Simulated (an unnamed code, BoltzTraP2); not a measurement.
# Carriers in KScS2 (invented, chalcopyrite type)

Aim: where do the bands of KScS2 (invented, chalcopyrite type) have their extrema, how heavy are electrons and holes, and what Seebeck coefficient follows?

Calculated with the unnamed code; DFT PBEsol, scalar-relativistic, plane waves, PAW.

**1. The structure**

Symmetry: I-42d, No. 122, tetragonal system. Conventional cell: a = 6.616 Å, b = 6.616 Å, c = 13.233 Å, α = 90.00°, β = 90.00°, γ = 90.00°. K has 4 S at 2.87 Å nearest. Nearest to Sc lie 4 S at 2.87 Å. S has 2 K at 2.87 Å and 2 Sc at 2.87 Å nearest. Farther neighbours and most contacts between anions are not listed.

**2. A first look on a coarse mesh**

A coarse mesh with broad smearing shows cheaply whether there is a gap and how far the cell is from rest. The later settings follow from it.

File input.yaml:

```yaml
crystal:
  lattice:
    - [-3.30822, 3.30822, 6.61643]
    - [3.30822, -3.30822, 6.61643]
    - [3.30822, 3.30822, -6.61643]
  atoms:
    - { symbol: K, position: [0.0, 0.0, 0.0] }
    - { symbol: K, position: [0.75, 0.25, 0.5] }
    - { symbol: Sc, position: [0.5, 0.5, 0.0] }
    - { symbol: Sc, position: [0.25, 0.75, 0.5] }
    - { symbol: S, position: [0.375, 0.875, 1.0] }
    - { symbol: S, position: [0.875, 0.375, 0.0] }
    - { symbol: S, position: [0.125, 0.125, 0.5] }
    - { symbol: S, position: [0.625, 0.625, 0.5] }
kpoints:
  mp_grid: { grid: [4, 4, 4] }
hamiltonian:
  xc: pbesol
scf:
  occupations: { method: gaussian, width: 0.1 }
output:
  forces: true
  stress: true
  eigenvalues: true
```

Run with:

```bash
$ dft run input.yaml --threads 4 --pin off --max-ram 9216MiB --backend cpu --events-out ev --progress --plain --runs-dir out
```

Numbers of over 12 decimals in the logs are rounded to 6 here.

The program printed:

```text
Engine: dft, aarch64-unknown-linux-gnu
Pseudopotentials: kind: paw
Pseudopotential: K, paw, valence charge 9, recommended cutoff 420 eV (normal), K.paw
Pseudopotential: Sc, paw, valence charge 11, recommended cutoff 420 eV (normal), Sc.paw
Pseudopotential: S, paw, valence charge 6, recommended cutoff 420 eV (normal), S.paw
Functional definition: PBEsol
  exchange = pbesol_x
  correlation = pbesol_c
Crystal: 8 atoms, lattice volume = 289.649 Å³
Basis set: ecut = 420 eV, 5687 PW (Γ), exchange–correlation on 120×120×120 points (8 copies of the dense FFT grid, shifted against one another)
Bands: 40, of which v1, the nominal top of the filled ones, is band 32 counted from 1 (31 counted from 0)
Symmetry: 8 space group operations
Space group: I-42d (ITA 122), of the structure as read, at distance tolerance 6.6e-5 Å
k-points: 13 of 64 (time reversal used)
Non-local potential: K, projectors of the file, l = 0: 3, l = 1: 2, l = 2: 2
Non-local potential: Sc, projectors of the file, l = 0: 3, l = 1: 2, l = 2: 3, l = 3: 1
Non-local potential: S, projectors of the file, l = 0: 2, l = 1: 2, l = 2: 2
PAW form: soft (Blöchl's): semilocal exchange-correlation on the pseudo side does not see the compensation charge
PAW frozen core: K, regenerated for the run's functional, and the local potential with it (the file was generated under x = pbe(κ = 0.804, μ = 0.219515), c = pbe(β = 0.066725))
PAW frozen core: Sc, regenerated for the run's functional, and the local potential with it (the file was generated under x = pbe(κ = 0.804, μ = 0.219515), c = pbe(β = 0.066725))
PAW frozen core: S, regenerated for the run's functional, and the local potential with it (the file was generated under x = pbe(κ = 0.804, μ = 0.219515), c = pbe(β = 0.066725))
PAW one-centre angular grid: K, 110 points (default); XC on 64 Gauss nodes
PAW one-centre angular grid: Sc, 590 points (default); XC on 64 Gauss nodes
PAW one-centre angular grid: S, 110 points (default); XC on 64 Gauss nodes
Initial density: superposition of atomic densities (neutral atoms: chi_scale 0, normalization atom), corrected by the library's trained network
Initial wavefunctions: pseudopotential atomic-orbital guess
Functional: x = pbesol(κ = 0.804, μ = 0.123457), c = pbesol(β = 0.046)
SCF iter   1: F=—  HF=-10802.068700 eV  |F-HF|=—  |Δ(HF+E_count)|=         —  Δρ=3.75e-3  dr2=8.48e-2  ethr=1.77e-3  ⟨swp⟩=5.9  Hψ=2050  notcnv=0
preconditioner: auto → Resta (q_TF=auto, 2.121 Å⁻¹)  ε∞=4.7  [insulator: Δε(μ)=1.720 eV  Ē_g=7.561 eV  σ=0.100 eV  W_gap=1.00  n_scr=36 (ndim 8)  ℏωp=14.5 eV  f_vac=0.147  D(μ)=0.00/eV (n_scr^D=0)  ε∞_Penn≈4.7]
SCF iter   2: F=—  HF=-10802.059894 eV  |F-HF|=—  |Δ(HF+E_count)|=   8.81e-3  Δρ=2.33e-3  dr2=2.41e-2  ethr=1.32e-4  ⟨swp⟩=2.1  Hψ=785  notcnv=0  defer=2
SCF iter   3: F=—  HF=-10802.057820 eV  |F-HF|=—  |Δ(HF+E_count)|=   2.07e-3  Δρ=1.08e-3  dr2=7.01e-3  ethr=3.77e-5  ⟨swp⟩=2.0  Hψ=734  notcnv=0  defer=2
SCF iter   4: F=—  HF=-10802.058618 eV  |F-HF|=—  |Δ(HF+E_count)|=   7.99e-4  Δρ=5.42e-4  dr2=2.00e-3  ethr=1.10e-5  ⟨swp⟩=1.0  Hψ=497  notcnv=0  defer=2
SCF iter   5: F=—  HF=-10802.059371 eV  |F-HF|=—  |Δ(HF+E_count)|=   7.52e-4  Δρ=1.30e-4  dr2=1.25e-4  ethr=3.12e-6  ⟨swp⟩=2.0  Hψ=653  notcnv=0  defer=2
SCF iter   6: F=—  HF=-10802.059478 eV  |F-HF|=—  |Δ(HF+E_count)|=   1.07e-4  Δρ=2.16e-5  dr2=3.12e-6  ethr=1.96e-7  ⟨swp⟩=2.2  Hψ=685  notcnv=0  defer=2
SCF iter   7: F=—  HF=-10802.059470 eV  |F-HF|=—  |Δ(HF+E_count)|=   7.62e-6  Δρ=4.72e-6  dr2=1.23e-7  ethr=4.87e-9  ⟨swp⟩=2.2  Hψ=733  notcnv=0  defer=2
SCF iter   8: F=-10802.059471 eV  HF=-10802.059471 eV  |F-HF|=1.27e-8  |Δ(HF+E_count)|=   3.07e-7  Δρ=1.43e-6  dr2=9.95e-9  ethr=1.56e-10  ⟨swp⟩=9.1  Hψ=1912  notcnv=0
SCF 1 converged in 8 iterations: F = -10802.059471 eV  dr2 = 9.95e-9
  greatest PAW one-centre occupation: 0.998 electrons in one spin orbital (limit 2), on the Sc atom at site 3 (counted from 0), in its partial waves of l = 0
SCF converged after 8 iterations
Free energy (F): -10802.059471 eV
Harris-Foulkes:  -10802.059471 eV  (|F-HF|=1.27e-8)
Internal energy: -10802.059471 eV  (E = F + TS)
E sigma→0 (E₀):  -10802.059471 eV
Fermi energy:    2.375719 eV
--- Per-component energies (eV) ---
  E_band       = -794.808148
  E_kinetic    = 1437.017756
  E_local      = -4351.760486  (includes V_loc(G=0)·N_el)
  E_nonlocal   = 304.173169
  E_hartree    = 1523.417203
  E_xc         = -850.920821
  E_vxc        = -924.186909  (∫ρ·V_xc dr)
  E_paw        = -5721.682952  (= ΣΔE_a)
  E_vpaw       = -306.884346  (= ΣTr[D̂ρ^β])
  E_aug_tail   = 0.000021  (compensation charges beyond the density's cutoff)
  E_ewald      = -3143.024978
  E_core_change = 0.721618  (= ΣΔE_core)
  E_smearing   = -0.000000  (= −TS)
  E_closure    = 0.000000  (closes the sum)
  Σ components = -10802.059471   (vs F -10802.059471, Δ=0.00e0)
--- Forces (eV/Å), atoms counted from 1 ---
  atom   1  K      0.00000000    -0.00000000     0.00000000
  atom   2  K      0.00000000     0.00000000     0.00000000
  atom   3  Sc     0.00000000     0.00000000    -0.00000000
  atom   4  Sc     0.00000000    -0.00000000    -0.00000000
  atom   5  S     -2.79967127     0.00000000     0.00000000
  atom   6  S      2.79967127     0.00000000    -0.00000000
  atom   7  S      0.00000000     2.79967127    -0.00000000
  atom   8  S      0.00000000    -2.79967127     0.00000000
  max |Σ_I F_I| component: 8.88e-16 eV/Å
--- Stress (GPa, compression-positive) ---
       -5.967442      -0.000000       0.000000
       -0.000000      -5.967442      -0.000000
        0.000000       0.000000      -6.449834
  P = ⅓ Tr σ = -6.1282 GPa (-61.282 kbar)
--- Band table (eV; the first three rows and the last of 13) ---
  k-point 0: bands = [... 28 lower, 0.9153, 1.0618, 1.4778, 1.4778, 3.2652, 3.5378, 3.5378, 3.5628, ... 4 higher]
  k-point 1: bands = [... 28 lower, 0.9496, 1.1121, 1.3071, 1.4054, 3.3851, 3.5245, 3.5399, 3.6175, ... 4 higher]
  k-point 2: bands = [... 28 lower, 1.1459, 1.1459, 1.3121, 1.3121, 3.4689, 3.4689, 3.7367, 3.7367, ... 4 higher]
  k-point 12: bands = [... 28 lower, 1.1110, 1.1110, 1.4705, 1.4705, 3.4596, 3.4596, 3.6195, 3.6195, ... 4 higher]
```

Elapsed: 2.6 s, on 4 threads of Arm Neoverse V2, shared host; peak memory 0.68 GiB.

The column dr2 measures how far the density is from self-consistency, as an energy; F and HF (Harris–Foulkes) agree once it is small.

Numbers from this step:

```
free energy                         : -10802.0595 eV
pressure                            : -6.128 GPa
energy per atom                     : -1350.2574 eV
volume per atom                     : 36.21 Å³
VBM k                               : 0, 0, 0
CBM k                               : 0, 0, 0
gap on the ground-state mesh        : 1.787 eV
direct gap on the ground-state mesh : 1.787 eV
```

Force by atom:

| atom | x (eV/Å) | y (eV/Å) | z (eV/Å) | size |
| --- | --- | --- | --- | --- |
| K1 | 0.00 | 0.00 | 0.00 | 0.00 |
| K2 | 0.00 | 0.00 | 0.00 | 0.00 |
| Sc3 | 0.00 | 0.00 | 0.00 | 0.00 |
| Sc4 | 0.00 | 0.00 | 0.00 | 0.00 |
| S5 | -2.80 | 0.00 | 0.00 | 2.80 |
| S6 | 2.80 | 0.00 | 0.00 | 2.80 |
| S7 | 0.00 | 2.80 | 0.00 | 2.80 |
| S8 | 0.00 | -2.80 | 0.00 | 2.80 |

The cell starts stretched (-6.1 GPa), and the mesh shows a gap of 1.79 eV.

**3. Rough relaxation**

The start is far from rest, so a rough relaxation on the coarse mesh comes first.

input.yaml, as its differences from that of step 2:

```diff
@@ -24 +24,6 @@
   eigenvalues: true
+relax:
+  adjacent_minimum: "off"
+  f_tol: 0.05
+  max_steps: 80
+  cell: { stress_tol: 0.5 }
```

The program printed:

```text
[...]
Crystal: 8 atoms, lattice volume = 289.649 Å³
Basis set: ecut = 420 eV, 5687 PW (Γ), exchange–correlation on 120×120×120 points (8 copies of the dense FFT grid, shifted against one another)
Bands: 40, of which v1, the nominal top of the filled ones, is band 32 counted from 1 (31 counted from 0)
Symmetry: 8 space group operations
[...]
k-points: 13 of 64 (time reversal used)
[...]
SCF iter   1: F=—  HF=-10802.068700 eV  |F-HF|=—  |Δ(HF+E_count)|=         —  Δρ=3.75e-3  dr2=8.48e-2  ethr=1.77e-3  ⟨swp⟩=5.9  Hψ=2050  notcnv=0
[...]
SCF iter   8: F=-10802.059471 eV  HF=-10802.059471 eV  |F-HF|=1.27e-8  |Δ(HF+E_count)|=   3.07e-7  Δρ=1.43e-6  dr2=9.95e-9  ethr=1.56e-10  ⟨swp⟩=9.0  Hψ=1912  notcnv=0
SCF 1 converged in 8 iterations: F = -10802.059471 eV  dr2 = 9.95e-9
[...]
relax step   1: F+E_penalty+E_count = -10802.05947057 eV  Δ(F+E_penalty+E_count) = +0.000e0 eV  max|allowed force component| = 2.800e0 eV/Å  Δτ_max = 0.0000 Å  P = -6.128 GPa  Ω = 289.649 Å³  (8 SCF iters, dr2 threshold 1.00e-7 eV, accepted)
Crystal: 8 atoms, lattice volume = 274.401 Å³
Basis set: ecut = 420 eV, 5397 PW (Γ), exchange–correlation on 120×120×120 points (8 copies of the dense FFT grid, shifted against one another)
[...]
iter 1 solved again at ethr=3.97e-4 eV; its pass at ethr=3.10e-3 eV (dr2=2.54e-1 eV) is discarded
[...]
SCF iter   7: F=-10804.522495 eV  HF=-10804.522494 eV  |F-HF|=7.31e-7  |Δ(HF+E_count)|=   1.15e-5  Δρ=6.96e-6  dr2=2.17e-7  ethr=1.25e-9  ⟨swp⟩=4.9  Hψ=2400  notcnv=0
SCF 2 converged in 7 iterations: F = -10804.522495 eV  dr2 = 2.17e-7
relax step   2: F+E_penalty+E_count = -10804.52249488 eV  Δ(F+E_penalty+E_count) = -2.463e0 eV  max|allowed force component| = 2.078e0 eV/Å  Δτ_max = 0.1950 Å  P = -5.426 GPa  Ω = 274.401 Å³  energy of the carried Pulay correction = +2.409e-4 eV  (7 SCF iters, dr2 threshold 8.00e-7 eV, accepted)
Crystal: 8 atoms, lattice volume = 255.198 Å³
Basis set: ecut = 420 eV, 4965 PW (Γ), exchange–correlation on 120×120×120 points (8 copies of the dense FFT grid, shifted against one another)
[...]
SCF iter   7: F=-10806.317778 eV  HF=-10806.317778 eV  |F-HF|=4.28e-7  |Δ(HF+E_count)|=   1.09e-5  Δρ=5.36e-6  dr2=1.13e-7  ethr=1.25e-9  ⟨swp⟩=7.1  Hψ=2322  notcnv=0
SCF 3 converged in 7 iterations: F = -10806.317778 eV  dr2 = 1.13e-7
relax step   3: F+E_penalty+E_count = -10806.31777844 eV  Δ(F+E_penalty+E_count) = -1.795e0 eV  max|allowed force component| = 1.106e0 eV/Å  Δτ_max = 0.1950 Å  P = -2.958 GPa  Ω = 255.198 Å³  energy of the carried Pulay correction = +5.634e-4 eV  (7 SCF iters, dr2 threshold 8.00e-7 eV, accepted)
[...]
relax step   4: F+E_penalty+E_count = -10806.91933867 eV  Δ(F+E_penalty+E_count) = -6.016e-1 eV  max|allowed force component| = 8.116e-4 eV/Å  Δτ_max = 0.1721 Å  P = +1.016 GPa  Ω = 239.530 Å³  energy of the carried Pulay correction = +8.440e-4 eV  (7 SCF iters, dr2 threshold 8.00e-7 eV, accepted)
[...]
relax step   5: F+E_penalty+E_count = -10807.00388670 eV  Δ(F+E_penalty+E_count) = -8.455e-2 eV  max|allowed force component| = 5.763e-2 eV/Å  Δτ_max = 0.0282 Å  P = +0.278 GPa  Ω = 245.524 Å³  energy of the carried Pulay correction = +7.347e-4 eV  (6 SCF iters, dr2 threshold 8.00e-7 eV, accepted)
[...]
relax step   6: F+E_penalty+E_count = -10807.09282875 eV  Δ(F+E_penalty+E_count) = -8.894e-2 eV  max|allowed force component| = 1.072e-1 eV/Å  Δτ_max = 0.0162 Å  P = -0.276 GPa  Ω = 249.064 Å³  energy of the carried Pulay correction = +6.713e-4 eV  (6 SCF iters, dr2 threshold 8.00e-7 eV, accepted)
[...]
relax step   7: F+E_penalty+E_count = -10807.15223293 eV  Δ(F+E_penalty+E_count) = -5.940e-2 eV  max|allowed force component| = 6.657e-2 eV/Å  Δτ_max = 0.0200 Å  P = -0.503 GPa  Ω = 245.964 Å³  energy of the carried Pulay correction = +7.268e-4 eV  (6 SCF iters, dr2 threshold 8.00e-7 eV, accepted)
[...]
relax step   8: F+E_penalty+E_count = -10807.20011437 eV  Δ(F+E_penalty+E_count) = -4.788e-2 eV  max|allowed force component| = 1.659e-2 eV/Å  Δτ_max = 0.0362 Å  P = -0.323 GPa  Ω = 237.412 Å³  energy of the carried Pulay correction = +8.832e-4 eV  (6 SCF iters, dr2 threshold 8.00e-7 eV, accepted)
[...]
relax step   9: F+E_penalty+E_count = -10807.21226662 eV  Δ(F+E_penalty+E_count) = -1.215e-2 eV  max|allowed force component| = 1.679e-2 eV/Å  Δτ_max = 0.0303 Å  P = -0.094 GPa  Ω = 227.774 Å³  energy of the carried Pulay correction = +1.066e-3 eV  (8 SCF iters, accepted)
Basis set: ecut = 420 eV, 4467 PW (Γ), exchange–correlation on 96×96×96 points (8 copies of the dense FFT grid, shifted against one another)
[...]
SCF iter   4: F=-10807.212115 eV  HF=-10807.212115 eV  |F-HF|=2.38e-10  |Δ(HF+E_count)|=   2.44e-9  Δρ=4.80e-7  dr2=1.84e-10  ethr=1.25e-11  ⟨swp⟩=5.0  Hψ=1711  notcnv=0
SCF 10 converged in 4 iterations: F = -10807.212115 eV  dr2 = 1.84e-10
relax step  10: F+E_penalty+E_count = -10807.21211459 eV  Δ(F+E_penalty+E_count) = +1.520e-4 eV  max|allowed force component| = 1.674e-2 eV/Å  Δτ_max = 0.0000 Å  P = -0.088 GPa  Ω = 227.774 Å³  stress off target by 1.56e-1 GPa  SCF on the basis re-selected at this cell (its energy is not comparable with the rows above)  (4 SCF iters)
basis re-selected at this cell: Δ(F+E_penalty+E_count) = +1.520e-4 eV, ΔP = +0.006 GPa vs the last step (what re-selecting the basis moved, of the pressure what is left beyond the Pulay correction that the steps carried, after the strain that the cell walked since its last selection, with what the two solves' SCF thresholds leave and, on support functions, any second-order correction that the steps lacked; it is no measure of the basis error at this ecutwfc). The dense FFT grid was sized anew with the basis: this SCF ran on 48×48×48 points, the steps before it on 60×60×60, so part of this shift can come from that change (see relax.cell in the input reference). [rest of the remark cut]
SCF converged after 4 iterations
Free energy (F): -10807.212115 eV
[...]
Internal energy: -10807.212115 eV  (E = F + TS)
E sigma→0 (E₀):  -10807.212115 eV
Fermi energy:    4.662361 eV
[...]
--- Forces (eV/Å), atoms counted from 1 ---
  atom   1  K     -0.00000000    -0.00000000     0.00000000
  atom   2  K     -0.00000000    -0.00000000     0.00000000
  atom   3  Sc     0.00000000     0.00000000    -0.00000000
  atom   4  Sc     0.00000000     0.00000000    -0.00000000
  atom   5  S     -0.01673911     0.00000000     0.00000000
  atom   6  S      0.01673911     0.00000000    -0.00000000
  atom   7  S     -0.00000000     0.01673911     0.00000000
  atom   8  S     -0.00000000    -0.01673911    -0.00000000
  max |Σ_I F_I| component: 5.20e-17 eV/Å
--- Stress (GPa, compression-positive) ---
       -0.155730      -0.000000       0.000000
       -0.000000      -0.155730      -0.000000
        0.000000      -0.000000       0.047184
  P = ⅓ Tr σ = -0.0881 GPa (-0.881 kbar)
--- Band table (eV; the first three rows and the last of 13) ---
  k-point 0: bands = [... 28 lower, 2.4385, 2.5642, 2.9940, 2.9940, 6.1635, 6.2734, 6.5892, 6.5892, ... 4 higher]
  k-point 1: bands = [... 28 lower, 2.4614, 2.7336, 2.8553, 3.0139, 6.3012, 6.3730, 6.5119, 6.5648, ... 4 higher]
  k-point 2: bands = [... 28 lower, 2.6788, 2.6788, 2.8809, 2.8809, 6.4153, 6.4153, 6.8177, 6.8177, ... 4 higher]
  k-point 12: bands = [... 28 lower, 2.7045, 2.7045, 3.1589, 3.1589, 6.4255, 6.4255, 6.7188, 6.7188, ... 4 higher]
--- Relaxed structure (9 steps of the walk, 9 accepted, 1 SCFs on fresh bases) ---
  F+E_penalty+E_count = -10807.21211459 eV   max|allowed force component| = 1.674e-2 eV/Å   (the final SCF, on the basis selected at the relaxed cell)
  cell:  # Å, volume = 227.7743 Å³
    - [-3.534744, 3.534744, 4.557523]
    - [3.534744, -3.534744, 4.557523]
    - [3.534744, 3.534744, -4.557523]
  atoms:
    - { symbol: K, position: [0, -4.588216749429324e-19, -4.588216749429319e-19] }
    - { symbol: K, position: [0.750000, 0.250000, 0.500000] }
    - { symbol: Sc, position: [0.5, 0.5, -4.588216749429323e-19] }
    - { symbol: Sc, position: [0.250000, 0.750000, 0.500000] }
    - { symbol: S, position: [0.375000, 0.796418, 0.921418] }
    - { symbol: S, position: [0.875000, 0.453582, 0.078582] }
    - { symbol: S, position: [0.203582, 0.125000, 0.578582] }
    - { symbol: S, position: [0.546418, 0.625000, 0.421418] }
```

Wall time 29 s (4 threads); peak memory 0.74 GiB; 1.8 min of CPU time.

Relaxation path:

| step | energy less that of the first step (eV) | largest force component (eV/Å) | pressure (GPa) | volume (Å³) |
| --- | --- | --- | --- | --- |
| 1 | 0.0000 | 2.7997 | -6.13 | 289.65 |
| 2 | -2.4630 | 2.0784 | -5.43 | 274.40 |
| 3 | -4.2583 | 1.1064 | -2.96 | 255.20 |
| 4 | -4.8599 | 0.0008 | 1.02 | 239.53 |
| 5 | -4.9444 | 0.0576 | 0.28 | 245.52 |
| 6 | -5.0334 | 0.1072 | -0.28 | 249.06 |
| 7 | -5.0928 | 0.0666 | -0.50 | 245.96 |
| 8 | -5.1406 | 0.0166 | -0.32 | 237.41 |
| 9 | -5.1528 | 0.0168 | -0.09 | 227.77 |
| 10* | -5.1526 | 0.0167 | -0.09 | 227.77 |

Relaxation steps marked * repeat the geometry before them on a plane-wave basis chosen anew for their cell, so energy and pressure can jump there.

The run keeps the 8 symmetry operations that it works with, so distortions that break them were not tested.

| cell as run | before | after | change |
| --- | --- | --- | --- |
| a (Å) | 8.103 | 6.765 | -16.5 % |
| b (Å) | 8.103 | 6.765 | -16.5 % |
| c (Å) | 8.103 | 6.765 | -16.5 % |
| α (°) | 131.81 | 117.00 | -11.2 % |
| β (°) | 131.81 | 117.00 | -11.2 % |
| γ (°) | 70.53 | 95.29 | +35.1 % |
| volume (Å³/atom) | 36.21 | 28.47 | -21.4 % |

The atoms that moved most (Å, as changes of fractional coordinates times the final cell):

| atom | dx | dy | dz | length |
| --- | --- | --- | --- | --- |
| S8 | 0.000 | -0.556 | 0.000 | 0.556 |
| S6 | 0.556 | 0.000 | 0.000 | 0.556 |
| S5 | -0.556 | 0.000 | 0.000 | 0.556 |
| S7 | 0.000 | 0.556 | 0.000 | 0.556 |

This step gave:

* free energy: -10807.2121 eV
* pressure: -0.08809 GPa
* energy per atom: -1350.9015 eV
* volume per atom: 28.47 Å³
* VBM k: -0.5, -0.5, -0.5
* gap on the ground-state mesh: 3.005 eV
* direct gap on the ground-state mesh: 3.170 eV

The relaxation ends with a largest force component of 0.017 eV/Å and a pressure of -0.09 GPa.

[end of part 1 of 4]

[Launcher and loader lines and one remark on files are left out of these logs.]

[Logs are printed without paths, hosts, clocks, repeated set-up lines and the standing remarks that a program may print on its own settings, such as how far it seeks lower states.]

[Hosts, paths, dates, database ids (printed as entryN), source tags and the programs' standing remarks are cut or masked in the printed files.]
